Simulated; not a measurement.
**CN on Sc(0001): change of the work function**

Wanted: Δφ(θ) for CN/Sc(0001), starting from the hcp site.

Method: plane-wave DFT, PBEsol, built-in PAW, in the first sound run; inputs show where later runs differ.

**1. Starting point**

The cell holds 4 atoms: 4 Sc. Its edges and angles: a = 3.310 Å, b = 3.310 Å, c = 25.914 Å, α = 90.0°, β = 90.0°, γ = 60.0°. Vacuum lies along c.

**2. The clean slab**

The bare slab comes first, as the zero from which every change is counted. The two lowest layers are held at bulk places and the upper ones relax. The dipole correction removes the false field that a one-sided slab makes across the periodic vacuum, so each face gets a flat vacuum level of its own.

Input file input.yaml:

```yaml
crystal:
  lattice:
    - [3.31, 0.0, 0.0]
    - [1.655, 2.8665440865, 0.0]
    - [0.0, 0.0, 25.91421]
  atoms:
    - { symbol: Sc, position: [0.6666666667, 0.6666666667, 0.3472998019] }
    - { symbol: Sc, position: [0.0, 0.0, 0.449099934] }
    - { symbol: Sc, position: [0.6666666667, 0.6666666667, 0.550900066] }
    - { symbol: Sc, position: [0.0, 0.0, 0.6527001981] }
kpoints:
  mp_grid: { grid: [10, 10, 1] }
hamiltonian:
  xc: pbesol
scf:
  occupations: { method: fermi_dirac, width: 0.1 }
  convergence: { dr2_threshold: 1.0e-08 }
efield:
  axis: 3
  dipole_correction: true
  ramp_position: 0.97
  ramp_width: 0.06
relax:
  f_tol: 0.02
  max_steps: 60
  constraints: [{ sites: [0, 1] }]
output:
  write_potential: true
  write_density: true
  volumetric_format: npy
```

On the command line:

```bash
$ dft run input.yaml --threads 4 --pin off --max-ram 12288MiB --backend cpu --events-out ev --progress --plain --runs-dir out
```

Numbers of over 12 decimals in the logs are rounded to 6 here.

Log:

```text
Engine: dft, x86_64-unknown-linux-gnu
Pseudopotentials: kind: paw
Pseudopotential: Sc, paw, valence charge 11, recommended cutoff 420 eV (normal), Sc.paw
Functional definition: PBEsol
  exchange = pbesol_x
  correlation = pbesol_c
Crystal: 4 atoms, lattice volume = 245.881 Å³
Basis set: ecut = 420 eV, 4875 PW (Γ), exchange–correlation on 48×48×360 points (8 copies of the dense FFT grid, shifted against one another)
Bands: 27, of which v1, the nominal top of the filled ones, is band 22 counted from 1 (21 counted from 0)
Symmetry: 6 space group operations
k-points: 14 of 100 (time reversal used)
Non-local potential: Sc, projectors of the file, l = 0: 3, l = 1: 2, l = 2: 3, l = 3: 1
PAW form: soft (Blöchl's): semilocal exchange-correlation on the pseudo side does not see the compensation charge
PAW frozen core: Sc, regenerated for the run's functional, and the local potential with it (the file was generated under x = pbe(κ = 0.804, μ = 0.219515), c = pbe(β = 0.066725))
PAW one-centre angular grid: Sc, 590 points (default); XC on 64 Gauss nodes
Initial density: superposition of atomic densities (neutral atoms: chi_scale 0, normalization atom), corrected by the library's trained network
Initial wavefunctions: pseudopotential atomic-orbital guess
Functional: x = pbesol(κ = 0.804, μ = 0.123457), c = pbesol(β = 0.046)
SCF iter   1: F=—  HF=-8443.933158 eV  |F-HF|=—  |Δ(HF+E_count)|=         —  Δρ=3.42e-3  dr2=1.58e-1  ethr=1.77e-3  p=0.000 e·Å  D=2.27e-14 V/Å  ΔV_dip=-0.00 eV  dr2_dipole=1.29e-6  V_vac-E_F(+/−)=3.58/3.58 eV  ⟨swp⟩=7.2  Hψ=3894  notcnv=0
efield: sawtooth ramp at fractional position 0.9700 (set: `efield.ramp_position`, or a place that a band, a saddle search or an elastic batch's reference lends), width 0.0600; the density the first Hamiltonian is built on has a dipole p = 0.000 e·Å; the dipole correction subtracts the counter field D = 2.27e-14 V/Å, which shifts the + side's vacuum level by -0.00 eV against the − side's; the planar-averaged density in the ramp window peaks in size at 2.2e-5 e/Å³
automatic band count: the SCF goes on with 32 bands, as 27 were too few: the levels above may hold too much charge
preconditioner: auto → LDOS  [metal: Δε(μ)=0.018 eV  Ē_g=2.474 eV  σ=0.100 eV  W_gap=0.05  n_scr=16 (ndim 8)  ℏωp=8.2 eV  f_vac=0.519  D(μ)=9.46/eV (n_scr^D=98)  β→1.0]
SCF iter   2: F=—  HF=-8443.925248 eV  |F-HF|=—  |Δ(HF+E_count)|=   7.91e-3  Δρ=1.63e-3  dr2=4.98e-3  ethr=3.59e-4  p=0.000 e·Å  D=2.86e-6 V/Å  ΔV_dip=-0.00 eV  dr2_dipole=1.35e-6  V_vac-E_F(+/−)=3.66/3.66 eV  ⟨swp⟩=2.0  Hψ=728  notcnv=0
SCF iter   3: F=—  HF=-8443.924731 eV  |F-HF|=—  |Δ(HF+E_count)|=   5.17e-4  Δρ=5.25e-4  dr2=1.27e-3  ethr=1.13e-5  p=-0.000 e·Å  D=-5.62e-6 V/Å  ΔV_dip=0.00 eV  dr2_dipole=5.84e-8  V_vac-E_F(+/−)=3.67/3.67 eV  ⟨swp⟩=2.6  Hψ=857  notcnv=0
SCF iter   4: F=—  HF=-8443.924560 eV  |F-HF|=—  |Δ(HF+E_count)|=   1.71e-4  Δρ=1.32e-4  dr2=2.69e-4  ethr=2.88e-6  p=-0.000 e·Å  D=-7.26e-7 V/Å  ΔV_dip=0.00 eV  dr2_dipole=4.75e-9  V_vac-E_F(+/−)=3.68/3.68 eV  ⟨swp⟩=2.6  Hψ=661  notcnv=0
SCF iter   5: F=—  HF=-8443.924554 eV  |F-HF|=—  |Δ(HF+E_count)|=   6.47e-6  Δρ=4.56e-5  dr2=1.29e-5  ethr=6.11e-7  p=-0.000 e·Å  D=-6.64e-7 V/Å  ΔV_dip=0.00 eV  dr2_dipole=5.95e-11  V_vac-E_F(+/−)=3.68/3.68 eV  ⟨swp⟩=1.0  Hψ=448  notcnv=0
SCF iter   6: F=—  HF=-8443.924585 eV  |F-HF|=—  |Δ(HF+E_count)|=   3.09e-5  Δρ=1.33e-5  dr2=1.72e-6  ethr=2.93e-8  p=-0.000 e·Å  D=-1.14e-7 V/Å  ΔV_dip=0.00 eV  dr2_dipole=1.37e-10  V_vac-E_F(+/−)=3.69/3.69 eV  ⟨swp⟩=2.6  Hψ=693  notcnv=0
SCF iter   7: F=—  HF=-8443.924501 eV  |F-HF|=—  |Δ(HF+E_count)|=   8.35e-5  Δρ=8.30e-6  dr2=2.49e-7  ethr=3.92e-9  p=-0.000 e·Å  D=-2.01e-7 V/Å  ΔV_dip=0.00 eV  dr2_dipole=4.97e-11  V_vac-E_F(+/−)=3.69/3.69 eV  ⟨swp⟩=2.9  Hψ=780  notcnv=0
SCF iter   8: F=—  HF=-8443.924501 eV  |F-HF|=—  |Δ(HF+E_count)|=   7.44e-8  Δρ=2.67e-6  dr2=4.49e-8  ethr=5.66e-10  p=0.000 e·Å  D=6.35e-9 V/Å  ΔV_dip=-0.00 eV  dr2_dipole=8.48e-12  V_vac-E_F(+/−)=3.69/3.69 eV  ⟨swp⟩=2.0  Hψ=705  notcnv=0
SCF iter   9: F=—  HF=-8443.924501 eV  |F-HF|=—  |Δ(HF+E_count)|=   1.68e-8  Δρ=1.06e-6  dr2=1.16e-8  ethr=2.27e-11  p=-0.000 e·Å  D=-2.41e-8 V/Å  ΔV_dip=0.00 eV  dr2_dipole=1.39e-12  V_vac-E_F(+/−)=3.70/3.70 eV  ⟨swp⟩=8.6  Hψ=2421  notcnv=0
SCF iter  10: F=-8443.924501 eV  HF=-8443.924501 eV  |F-HF|=3.80e-10  |Δ(HF+E_count)|=   5.52e-9  Δρ=3.03e-7  dr2=1.14e-9  ethr=2.27e-11  p=0.000 e·Å  D=8.80e-9 V/Å  ΔV_dip=-0.00 eV  dr2_dipole=7.63e-14  V_vac-E_F(+/−)=3.70/3.70 eV  ⟨swp⟩=7.4  Hψ=1993  notcnv=0
SCF 1 converged in 10 iterations: F = -8443.924501 eV  dr2 = 1.14e-9
  greatest PAW one-centre occupation: 0.998 electrons in one spin orbital (limit 2), on the Sc atom at site 2 (counted from 0), in its partial waves of l = 0
relax step   1: F+E_penalty+E_count = -8443.92450115 eV  Δ(F+E_penalty+E_count) = +0.000e0 eV  max|allowed force component| = 3.795e-1 eV/Å  Δτ_max = 0.0000 Å  (10 SCF iters, accepted)
Bands: 32, of which v1, the nominal top of the filled ones, is band 22 counted from 1 (21 counted from 0)
Initial density: handed on by an earlier stage of this run
Initial wavefunctions: those handed on with the density
SCF iter   1: F=—  HF=-8444.045747 eV  |F-HF|=—  |Δ(HF+E_count)|=         —  Δρ=7.70e-3  dr2=1.79e0  ethr=3.10e-3  p=0.000 e·Å  D=1.89e-8 V/Å  ΔV_dip=-0.00 eV  dr2_dipole=8.18e-3  V_vac-E_F(+/−)=3.74/3.74 eV  ⟨swp⟩=3.7  Hψ=1209  notcnv=0
efield: sawtooth ramp at fractional position 0.9700 (set: `efield.ramp_position`, or a place that a band, a saddle search or an elastic batch's reference lends), width 0.0600; the density the first Hamiltonian is built on has a dipole p = 0.000 e·Å; the dipole correction subtracts the counter field D = 1.89e-8 V/Å, which shifts the + side's vacuum level by -0.00 eV against the − side's; the planar-averaged density in the ramp window peaks in size at 3.7e-7 e/Å³
preconditioner: auto → LDOS  [metal: Δε(μ)=0.023 eV  Ē_g=2.502 eV  σ=0.100 eV  W_gap=0.06  n_scr=16 (ndim 8)  ℏωp=8.2 eV  f_vac=0.527  D(μ)=8.29/eV (n_scr^D=74)  β→1.0]
SCF iter   2: F=—  HF=-8443.977643 eV  |F-HF|=—  |Δ(HF+E_count)|=   6.81e-2  Δρ=3.31e-3  dr2=2.65e-1  ethr=3.10e-3  p=0.015 e·Å  D=1.13e-2 V/Å  ΔV_dip=-0.29 eV  dr2_dipole=1.52e-1  V_vac-E_F(+/−)=3.42/3.72 eV  ⟨swp⟩=2.1  Hψ=646  notcnv=0
SCF iter   3: F=—  HF=-8443.969128 eV  |F-HF|=—  |Δ(HF+E_count)|=   8.52e-3  Δρ=1.33e-3  dr2=5.13e-2  ethr=6.03e-4  p=0.007 e·Å  D=4.97e-3 V/Å  ΔV_dip=-0.13 eV  dr2_dipole=7.14e-3  V_vac-E_F(+/−)=3.58/3.71 eV  ⟨swp⟩=2.4  Hψ=549  notcnv=0
[...]
SCF iter   9: F=—  HF=-8443.967543 eV  |F-HF|=—  |Δ(HF+E_count)|=   1.32e-7  Δρ=4.03e-6  dr2=1.68e-7  ethr=3.58e-9  p=0.004 e·Å  D=2.67e-3 V/Å  ΔV_dip=-0.07 eV  dr2_dipole=5.77e-10  V_vac-E_F(+/−)=3.63/3.70 eV  ⟨swp⟩=2.4  Hψ=613  notcnv=0
SCF iter  10: F=—  HF=-8443.967543 eV  |F-HF|=—  |Δ(HF+E_count)|=   1.98e-8  Δρ=1.54e-6  dr2=1.54e-8  ethr=3.83e-10  p=0.004 e·Å  D=2.65e-3 V/Å  ΔV_dip=-0.07 eV  dr2_dipole=1.72e-10  V_vac-E_F(+/−)=3.63/3.70 eV  ⟨swp⟩=2.3  Hψ=649  notcnv=0
SCF iter  11: F=-8443.967543 eV  HF=-8443.967543 eV  |F-HF|=7.02e-10  |Δ(HF+E_count)|=   8.89e-9  Δρ=5.03e-7  dr2=2.41e-9  ethr=2.27e-11  p=0.004 e·Å  D=2.64e-3 V/Å  ΔV_dip=-0.07 eV  dr2_dipole=8.47e-10  V_vac-E_F(+/−)=3.63/3.70 eV  ⟨swp⟩=8.2  Hψ=2347  notcnv=0
SCF 2 converged in 11 iterations: F = -8443.967543 eV  dr2 = 2.41e-9
relax step   2: F+E_penalty+E_count = -8443.96754325 eV  Δ(F+E_penalty+E_count) = -4.304e-2 eV  max|allowed force component| = 8.553e-2 eV/Å  Δτ_max = 0.1942 Å  (11 SCF iters, accepted)
iter 1 solved again at ethr=2.52e-3 eV; its pass at ethr=3.10e-3 eV (dr2=1.11e0 eV) is discarded
SCF iter   1: F=—  HF=-8443.999678 eV  |F-HF|=—  |Δ(HF+E_count)|=         —  Δρ=4.77e-3  dr2=9.59e-1  ethr=2.52e-3  p=0.004 e·Å  D=2.64e-3 V/Å  ΔV_dip=-0.07 eV  dr2_dipole=1.03e-1  V_vac-E_F(+/−)=3.65/3.72 eV  ⟨swp⟩=1.0  Hψ=1636  notcnv=0
efield: sawtooth ramp at fractional position 0.9700 (set: `efield.ramp_position`, or a place that a band, a saddle search or an elastic batch's reference lends), width 0.0600; the density the first Hamiltonian is built on has a dipole p = 0.004 e·Å; the dipole correction subtracts the counter field D = 2.64e-3 V/Å, which shifts the + side's vacuum level by -0.07 eV against the − side's; the planar-averaged density in the ramp window peaks in size at 2.4e-7 e/Å³
preconditioner: auto → LDOS  [metal: Δε(μ)=0.035 eV  Ē_g=2.506 eV  σ=0.100 eV  W_gap=0.09  n_scr=16 (ndim 8)  ℏωp=8.2 eV  f_vac=0.529  D(μ)=8.73/eV (n_scr^D=86)  β→1.0]
SCF iter   2: F=—  HF=-8443.972519 eV  |F-HF|=—  |Δ(HF+E_count)|=   2.72e-2  Δρ=1.72e-3  dr2=1.86e-2  ethr=2.18e-3  p=0.010 e·Å  D=7.15e-3 V/Å  ΔV_dip=-0.19 eV  dr2_dipole=7.08e-3  V_vac-E_F(+/−)=3.53/3.71 eV  ⟨swp⟩=1.3  Hψ=452  notcnv=0
SCF iter   3: F=—  HF=-8443.971248 eV  |F-HF|=—  |Δ(HF+E_count)|=   1.27e-3  Δρ=7.06e-4  dr2=8.98e-3  ethr=4.22e-5  p=0.006 e·Å  D=4.46e-3 V/Å  ΔV_dip=-0.12 eV  dr2_dipole=1.16e-5  V_vac-E_F(+/−)=3.59/3.70 eV  ⟨swp⟩=2.1  Hψ=713  notcnv=0
SCF iter   4: F=—  HF=-8443.971046 eV  |F-HF|=—  |Δ(HF+E_count)|=   2.02e-4  Δρ=3.05e-4  dr2=1.44e-3  ethr=2.04e-5  p=0.006 e·Å  D=4.34e-3 V/Å  ΔV_dip=-0.11 eV  dr2_dipole=3.57e-7  V_vac-E_F(+/−)=3.59/3.70 eV  ⟨swp⟩=1.1  Hψ=450  notcnv=0
SCF iter   5: F=—  HF=-8443.971010 eV  |F-HF|=—  |Δ(HF+E_count)|=   3.65e-5  Δρ=7.26e-5  dr2=3.97e-5  ethr=3.27e-6  p=0.005 e·Å  D=3.89e-3 V/Å  ΔV_dip=-0.10 eV  dr2_dipole=1.14e-5  V_vac-E_F(+/−)=3.60/3.70 eV  ⟨swp⟩=1.0  Hψ=448  notcnv=0
SCF iter   6: F=—  HF=-8443.971046 eV  |F-HF|=—  |Δ(HF+E_count)|=   3.62e-5  Δρ=2.48e-5  dr2=3.54e-6  ethr=9.03e-8  p=0.005 e·Å  D=3.56e-3 V/Å  ΔV_dip=-0.09 eV  dr2_dipole=1.30e-6  V_vac-E_F(+/−)=3.61/3.70 eV  ⟨swp⟩=2.0  Hψ=702  notcnv=0
SCF iter   7: F=—  HF=-8443.970973 eV  |F-HF|=—  |Δ(HF+E_count)|=   7.28e-5  Δρ=1.32e-5  dr2=4.27e-6  ethr=8.04e-9  p=0.005 e·Å  D=3.36e-3 V/Å  ΔV_dip=-0.09 eV  dr2_dipole=1.00e-6  V_vac-E_F(+/−)=3.61/3.70 eV  ⟨swp⟩=2.0  Hψ=696  notcnv=0
SCF iter   8: F=—  HF=-8443.970973 eV  |F-HF|=—  |Δ(HF+E_count)|=   2.35e-7  Δρ=4.14e-6  dr2=1.67e-7  ethr=8.04e-9  p=0.004 e·Å  D=3.25e-3 V/Å  ΔV_dip=-0.08 eV  dr2_dipole=4.40e-8  V_vac-E_F(+/−)=3.62/3.70 eV  ⟨swp⟩=1.4  Hψ=456  notcnv=0
SCF iter   9: F=—  HF=-8443.970973 eV  |F-HF|=—  |Δ(HF+E_count)|=   5.90e-8  Δρ=2.04e-6  dr2=5.46e-8  ethr=3.80e-10  p=0.004 e·Å  D=3.18e-3 V/Å  ΔV_dip=-0.08 eV  dr2_dipole=3.49e-9  V_vac-E_F(+/−)=3.62/3.70 eV  ⟨swp⟩=2.0  Hψ=621  notcnv=0
SCF iter  10: F=-8443.970974 eV  HF=-8443.970974 eV  |F-HF|=1.43e-9  |Δ(HF+E_count)|=   1.09e-8  Δρ=7.99e-7  dr2=4.38e-9  ethr=2.27e-11  p=0.004 e·Å  D=3.17e-3 V/Å  ΔV_dip=-0.08 eV  dr2_dipole=3.12e-10  V_vac-E_F(+/−)=3.62/3.70 eV  ⟨swp⟩=6.9  Hψ=2486  notcnv=0
SCF 3 converged in 10 iterations: F = -8443.970974 eV  dr2 = 4.38e-9
relax step   3: F+E_penalty+E_count = -8443.97097350 eV  Δ(F+E_penalty+E_count) = -3.430e-3 eV  max|allowed force component| = 1.470e-2 eV/Å  Δτ_max = 0.0967 Å  (10 SCF iters, accepted)
NSCF: frozen V_eff on 14 k-points
the band table was solved once a step of the walk had ended and its energy, with any forces and stress, was formed, with the checks that follow a solve (2024 applications of the Hamiltonian). They found nothing against the state; the energy, forces and stress were not computed again (output.eigenvalues in the input reference)
WARN: The output density's exchange-correlation potential varies sharply where the density is thin. Do not read a vacuum level from v_tot or v_xc, or from such a field of the output density. On a cell that repeats whose density bears no net charge and no dipole along the vacuum's axis use v_es (v_loc + v_h of the components); under efield.dipole_correction with no amplitude use v_es + v_field, which holds any externa [...]
SCF converged after 10 iterations
Free energy (F): -8443.970974 eV
Harris-Foulkes:  -8443.970974 eV  (|F-HF|=1.43e-9)
Internal energy: -8443.655289 eV  (E = F + TS)
E sigma→0 (E₀):  -8443.813131 eV
Entropy (-TS):   -0.315685 eV (-78.921 meV/atom)
Fermi energy:    1.631285 eV
Dipole field:    D = 0.003145 V/Å  (p = 0.004274 e·Å, saw-weighted, corrected)
Work function:   Φ+ = 3.6186 eV   Φ− = 3.7001 eV
Levels:          The Fermi level and band energies are counted from a zero that moves with the ramp; work functions are not
--- Per-component energies (eV) ---
  E_band       = -1009.797474
  E_kinetic    = 1038.516095
  E_local      = -33640.357788  (includes V_loc(G=0)·N_el)
  E_nonlocal   = 339.036282
  E_hartree    = 16113.353340
  E_xc         = -409.754056
  E_vxc        = -509.392998  (∫ρ·V_xc dr)
  E_paw        = -3728.514285  (= ΣΔE_a)
  E_vpaw       = -464.327158  (= ΣTr[D̂ρ^β])
  E_aug_tail   = 0.000041  (compensation charges beyond the density's cutoff)
  E_efield     = 0.000007  (sawtooth field / dipole correction)
  E_vefield    = 0.013355  (∫n·V_field dr)
  E_ewald      = 11843.548975
  E_core_change = 0.516100  (= ΣΔE_core)
  E_smearing   = -0.315685  (= −TS)
  E_closure    = -0.000000  (closes the sum)
  Σ components = -8443.970974   (vs F -8443.970974, Δ=0.00e0)
--- Forces (eV/Å), atoms counted from 1 ---
  atom   1  Sc     0.00000000     0.00000000     0.36870472
  atom   2  Sc     0.00000000     0.00000000    -0.39235711
  atom   3  Sc     0.00000000    -0.00000000     0.00895794
  atom   4  Sc    -0.00000000     0.00000000     0.01470296
  max |Σ_I F_I| component: 8.51e-6 eV/Å
--- Band table (eV; the first three rows and the last of 14) ---
  k-point 0: bands = [... 18 lower, -1.4565, -0.3958, 1.6938, 1.7469, 2.2996, 2.7692, 2.9604, 2.9604, ... 6 higher]
  k-point 1: bands = [... 18 lower, -1.2579, -0.2097, 1.7068, 1.7838, 2.1667, 2.6602, 2.7908, 2.8520, ... 6 higher]
  k-point 2: bands = [... 18 lower, -0.7143, 0.2765, 1.6259, 1.7333, 1.9466, 2.3352, 2.3912, 2.6693, ... 6 higher]
  k-point 13: bands = [... 18 lower, 1.0210, 1.1510, 1.2196, 1.4658, 1.6639, 1.9530, 2.0510, 2.2085, ... 6 higher]
--- Relaxed structure (3 steps of the walk, 3 accepted, 0 SCFs on fresh bases) ---
  F+E_penalty+E_count = -8443.97097350 eV   max|allowed force component| = 1.470e-2 eV/Å
  atoms:
    - { symbol: Sc, position: [0.666667, 0.666667, 0.3472998019] }
    - { symbol: Sc, position: [0.0, 0.0, 0.449099934] }
    - { symbol: Sc, position: [0.666667, 0.666667, 0.547244] }
    - { symbol: Sc, position: [-9.388404460961197e-18, -3.7553617843844784e-18, 0.641475] }
```

Wall time 9.7 s (4 threads of Intel Xeon Platinum 8375C at 2.90GHz (Ice Lake), shared host); peak memory 0.61 GiB; 34 s of CPU time.

Step by step:

```
step  energy less that of the first step (eV)  largest force component (eV/Å)
   1                                   0.0000                          0.3795
   2                                  -0.0430                          0.0855
   3                                  -0.0465                          0.0147
```

Forces are held to the 6 operations that the run works with; a distortion that breaks them can't arise in this run.

The atoms that moved most (Å):

```csv
atom,dx,dy,dz,length
Sc4,0.000,0.000,-0.291,0.291
Sc3,0.000,0.000,-0.095,0.095
```

Final coordinates:

```xyz
4
Lattice="3.3100 0.0000 0.0000 1.6550 2.8665 0.0000 0.0000 0.0000 25.9142" Properties=species:S:1:pos:R:3
Sc    3.3100    1.9110    9.0000
Sc    0.0000    0.0000   11.6381
Sc    3.3100    1.9110   14.1814
Sc    0.0000    0.0000   16.6233
```

This step gave:

* energy at zero smearing: -8443.8131 eV
* work function, upper face: 3.619 eV
* work function, lower face: 3.700 eV
* dipole along the normal: 0.004274 e·Å
* step between the vacuum levels: -0.08150 eV

Running mean over 2.638 Å of the planar mean; the ramp of the sawtooth is left out. The electron's electrostatic potential energy less the Fermi level by z:

| z (Å) | electron's electrostatic potential energy less the Fermi level (eV) |
| --- | --- |
| 3.5 | 3.70 |
| 4.0 | 3.70 |
| 4.5 | 3.69 |
| 5.0 | 3.67 |
| 5.5 | 3.61 |
| 6.0 | 3.44 |
| 6.5 | 3.02 |
| 7.0 | 1.95 |
| 7.5 | -0.410 |
| 8.0 | -3.43 |
| 8.5 | -5.14 |
| 9.0 | -5.50 |
| 9.5 | -5.36 |
| 10.0 | -5.19 |
| 10.5 | -5.10 |
| 11.0 | -5.07 |
| 11.5 | -5.12 |
| 12.0 | -5.26 |
| 12.5 | -5.53 |
| 13.0 | -5.65 |
| 13.5 | -5.35 |
| 14.0 | -5.15 |
| 14.5 | -5.28 |
| 15.0 | -5.84 |
| 15.5 | -6.20 |
| 16.0 | -5.85 |
| 16.5 | -5.61 |
| 17.0 | -5.32 |
| 17.5 | -4.02 |
| 18.0 | -1.23 |
| 18.5 | 1.43 |
| 19.0 | 2.76 |
| 19.5 | 3.28 |
| 20.0 | 3.50 |
| 20.5 | 3.57 |
| 21.0 | 3.60 |
| 21.5 | 3.61 |
| 22.0 | 3.62 |
| 22.5 | 3.62 |

The relaxation took 3 steps and lowered the energy by 0.046 eV; the largest force on the free atoms ends at 0.015 eV/Å.

The work function of the upper face is 3.62 eV.

(Continued in part 2 of 5.)

[Logs are printed without paths, hosts, clocks, repeated set-up lines and the standing remarks that a program may print on its own settings, such as how far it seeks lower states.]

[Hosts, paths, dates, database ids (printed as entryN), source tags and the programs' standing remarks are cut or masked in the printed files.]

[Maps of the electrostatic potential energy from the program leave out the sawtooth potential of an applied field or a dipole correction, so their vacuum need not be flat; planar profiles and work functions include it.]
